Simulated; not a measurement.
## H-CC-Cl chair bilayer (AA) in a perpendicular field: single point, field 0, start network

Plane-wave DFT, PBEsol-D3(BJ), built-in PAW.

A sawtooth potential applies the field, turning back in the middle of the vacuum. With the dipole correction the typed value is the field outside the slab. The induced dipole is small, so the SCF threshold is tight.

File input.yaml:

```yaml
crystal:
  lattice:
    - [2.7165330152, 0.0, 0.0]
    - [-1.3582665076, 2.3525866014, 0.0]
    - [0.0, 0.0, 26.7777622467]
  atoms:
    - { symbol: Cl, position: [0.6666666667, 0.3333333333, 0.33609978] }
    - { symbol: C, position: [0.6666666667, 0.3333333333, 0.4019497455] }
    - { symbol: C, position: [0.3333333333, 0.6666666667, 0.4191311206] }
    - { symbol: H, position: [0.3333333333, 0.6666666667, 0.4605863495] }
    - { symbol: Cl, position: [0.6666666667, 0.3333333333, 0.5393115851] }
    - { symbol: C, position: [0.6666666667, 0.3333333333, 0.6052427696] }
    - { symbol: C, position: [0.3333333333, 0.6666666667, 0.6223900171] }
    - { symbol: H, position: [0.3333333333, 0.6666666667, 0.66390022] }
kpoints:
  mp_grid: { grid: [24, 24, 1] }
  band_path:
    path: [[0, 0, 0], [0.5, 0, 0], [0.33333333, 0.33333333, 0], [0, 0, 0]]
    npoints: 16
hamiltonian:
  xc: pbesol
  dispersion: d3bj
scf:
  occupations: { method: fermi_dirac, width: 0.02585 }
  convergence: { dr2_threshold: 1.0e-10 }
efield:
  axis: 3
  dipole_correction: true
  ramp_position: 0.97
  ramp_width: 0.06
  amplitude: 0
output:
  dos: { projected: true, e_range: [-6, 5] }
  bader: true
  write_potential: true
  write_density: true
  volumetric_format: npy
  elf: true
```

Launch:

```bash
$ dft run input.yaml --threads 4 --pin off --max-ram 6144MiB --backend cpu --events-out ev --progress --plain --runs-dir out
```

In doubt: Bader basins on short bonds can need a finer grid, which would bear on Bader charges.

Before running it: what should come out for the electron's electrostatic potential energy less the Fermi level against z and density of states against energy?

An even count of 32 valence electrons could fill 16 bands, but bands overlap in energy here, so the system is a metal.

Electrostatic potential energy in the ca plane at fractional y = 0.333, with atoms of Cl and C within 0.2 Å of it. With pseudopotentials it is smooth inside the atoms' cores, unlike the true potential.

ELF in the ca plane at fractional y = 0.333, with atoms of Cl and C within 0.2 Å of it. It is the smooth field of the valence electrons, not physical close to the nuclei.

Numbers from this step:

```
work function, upper face      : 1.789 eV
work function, lower face      : 3.346 eV
dipole along the normal        : 0.05497 e·Å
step between the vacuum levels : -1.556 eV
```

Running mean over a fixed 2.5 Å (it still follows the layers) of the planar mean; the ramp of the sawtooth is left out. Table of electron's electrostatic potential energy less the Fermi level by z:

```csv
z (Å),electron's electrostatic potential energy less the Fermi level (eV)
3.5,3.35
4.0,3.35
4.5,3.35
5.0,3.35
5.5,3.34
6.0,3.33
6.5,3.27
7.0,2.84
7.5,0.764
8.0,-2.47
8.5,-4.64
9.0,-5.78
9.5,-8.42
10.0,-11.0
10.5,-10.5
11.0,-9.38
11.5,-9.16
12.0,-6.75
12.5,-2.98
13.0,-2.58
13.5,-4.83
14.0,-5.99
14.5,-6.96
15.0,-9.72
15.5,-12.0
16.0,-11.3
16.5,-10.3
17.0,-9.96
17.5,-7.18
18.0,-2.92
18.5,-0.534
19.0,0.412
19.5,1.18
20.0,1.45
20.5,1.58
21.0,1.67
21.5,1.72
22.0,1.75
22.5,1.77
23.0,1.78
23.5,1.78
```

The density of states has structure finer than the step of the table below, so its rows give means over 0.2 eV, whole bins alone (the curve runs from -6 to 1.99 eV). Peaks (eV: height): -5.86: 5.70, -2.55: 1.78, -0.05: 1.06, 0.04: 1.20, 1.47: 4.11.

Density of states against energy, zero at the Fermi level; means over each step:

```csv
energy (eV),density of states (states/eV a cell)
-5.8,4.56
-5.6,2.84
-5.4,2.19
-5.2,1.69
-5.0,1.47
-4.8,1.46
-4.6,1.38
-4.4,1.31
-4.2,1.05
-4.0,1.04
-3.8,1.03
-3.6,1.05
-3.4,1.07
-3.2,1.11
-3.0,1.20
-2.8,1.28
-2.6,1.64
-2.4,1.38
-2.2,1.28
-2.0,1.29
-1.8,1.38
-1.6,1.54
-1.4,1.21
-1.2,1.05
-1.0,1.00
-0.8,0.656
-0.6,0.487
-0.4,0.459
-0.2,0.456
0.0,0.697
0.2,0.309
0.4,0.312
0.6,0.318
0.8,0.319
1.0,0.376
1.2,1.56
1.4,2.85
1.6,3.12
1.8,2.55
```

Projected DOS per atom over height of the atomic layer and energy from the Fermi level. Layers: Cl C C H Cl C C H from below.

Ten even steps from '_' (0.00 states/eV) to '@' (1.20 states/eV), each cell a mean:
```
________==**..__
________==%%::__
________....____
________________
________________
::______________
--______________
--______________
==______--______
**______--______
**______==______
==______++______
==______##______
--______++______
--______==______
--______==______
--______--______
--__..__--______
==....__--______
--..::__--______
++::--__--....__
@@==**::++..::__
```
Columns: height of the atomic layer (Å) from 9 to 17.8 (not evenly spaced); rows upwards: energy from the Fermi level (eV) from -5.96 to 1.96.

Electronic bands along the path, in eV, zero at the Fermi level:

```
  point  band 13  band 14  band 15  band 16  band 17  band 18  band 19  band 20
      Γ    -0.82    -0.82    -0.13     0.09     0.09     1.06     1.71     2.17
halfway    -4.62    -3.65    -1.76    -0.84     1.27     1.37     2.24     2.56
      M    -6.86    -5.86    -2.55    -1.63     1.57     1.73     2.51     2.98
halfway    -6.86    -5.90    -4.27    -3.34     1.97     3.21     3.97     4.12
      K    -6.70    -6.02    -5.74    -5.00     2.33     3.44     3.74     4.76
halfway    -4.91    -3.94    -2.80    -1.87     1.60     1.86     2.58     3.68
      Γ    -0.82    -0.82    -0.13     0.09     0.09     1.06     1.71     2.17
```

Valence density in the ca plane at fractional y = 0.333, with atoms of Cl and C within 0.2 Å of it.

Values in e/Å³, 5 rows by 16 columns, each cell a mean:
```
0.0 0.0 0.0 0.0 0.4 1.5 0.8 1.1 0.2 0.1 1.2 1.1 1.0 0.5 0.0 0.0
0.0 0.0 0.0 0.0 0.6 1.0 1.4 1.4 0.2 0.1 1.0 1.3 1.5 0.6 0.0 0.0
0.0 0.0 0.0 0.0 0.4 1.5 0.8 1.1 0.2 0.1 1.1 1.1 1.0 0.5 0.1 0.0
0.0 0.0 0.0 0.0 0.1 0.4 0.2 0.6 0.2 0.1 0.3 0.3 0.4 0.4 0.1 0.0
0.0 0.0 0.0 0.0 0.1 0.4 0.2 0.6 0.2 0.1 0.3 0.3 0.4 0.4 0.1 0.0
```
Columns run along c (16.0 Å, from fractional 0.14 to 0.74 of the cell), rows up along a (2.7 Å). Atoms in or near the plane, at fractional coordinates: Cl at (0.34, 0.67), C at (0.40, 0.67), Cl at (0.54, 0.67), C at (0.61, 0.67).

Ten even steps from '0' (-54 eV) to '9' (5 eV), each cell a mean:
```
99999999999997446886689999997446875679999999
99999999999984102650058999984102640058999999
99999999999983001630038999982001630048999999
99999999999984113751168999984113751168999999
99999999999998657887789999998557887789999999
99999999999999999998888999999989998888999999
99999999999999999999888999999999998888999999
99999999999999889998889999999889998888999999
```
Columns run along c (16.0 Å, from fractional 0.14 to 0.74 of the cell; values clipped at the 3rd and 97th percentile), rows up along a (2.7 Å). Atoms in or near the plane, at fractional coordinates: Cl at (0.34, 0.67), C at (0.40, 0.67), Cl at (0.54, 0.67), C at (0.61, 0.67).

Values, 5 rows by 16 columns, each cell a mean:
```
0.00 0.00 0.00 0.00 0.00 0.12 0.74 0.78 0.58 0.65 0.11 0.32 0.83 0.66 0.64 0.35
0.00 0.00 0.00 0.00 0.00 0.15 0.73 0.51 0.60 0.38 0.08 0.39 0.58 0.71 0.31 0.30
0.00 0.00 0.00 0.00 0.00 0.11 0.73 0.78 0.57 0.66 0.13 0.32 0.83 0.65 0.65 0.37
0.00 0.00 0.00 0.00 0.00 0.02 0.31 0.46 0.25 0.58 0.44 0.12 0.48 0.25 0.53 0.47
0.00 0.00 0.00 0.00 0.00 0.02 0.31 0.47 0.25 0.58 0.43 0.11 0.49 0.25 0.53 0.47
```
Columns run along c (16.0 Å, from fractional 0.07 to 0.67 of the cell), rows up along a (2.7 Å). Atoms in or near the plane, at fractional coordinates: Cl at (0.34, 0.67), C at (0.40, 0.67), Cl at (0.54, 0.67), C at (0.61, 0.67).

Measured cost of this study's runs, whether or not they are used above (HC2Cl, 8 atoms), all on 4 threads of AMD EPYC 9R45 (Zen 5), shared host:

| run | level | k-mesh | cutoff | runs | wall time |
| --- | --- | --- | --- | --- | --- |
| cell relaxation | PBEsol-D3(BJ) | 18×18×1 | 420 eV | 1 | 33 s |
| SCF, bands and DOS | PBEsol-D3(BJ) | 24×24×1 | 420 eV | 2 | 16 s each |
| SCF and bands | PBEsol-D3(BJ) | 24×24×1 | 420 eV | 4 | 4.1 to 4.3 s each |
| relaxation of atoms | PBEsol-D3(BJ) | 18×18×1 | 420 eV | 2 | 5.8 to 6.1 s each |
| SCF | LDA | 12×12×1 | 420 eV | 2 | 1.2 to 1.4 s each |
| SCF | PBE | 12×12×1 | 420 eV | 2 | 1.3 to 1.4 s each |
| SCF | r2SCAN | 12×12×1 | 500 eV | 2 | 2.9 to 3.1 s each |
| SCF | HSE06 | 12×12×1 | 420 eV | 2 | 27 s each |
| SCF and bands (altered settings) | PBEsol-D3(BJ) | 24×24×1 | 420 eV | 2 | 4 to 5 s each |

[Logs are printed without paths, hosts, clocks, repeated set-up lines and the standing remarks that a program may print on its own settings, such as how far it seeks lower states.]

[Hosts, paths, dates, database ids (printed as entryN), source tags and the programs' standing remarks are cut or masked in the printed files.]

[Maps of the electrostatic potential energy from the program leave out the sawtooth potential of an applied field or a dipole correction, so their vacuum need not be flat; planar profiles and work functions include it.]
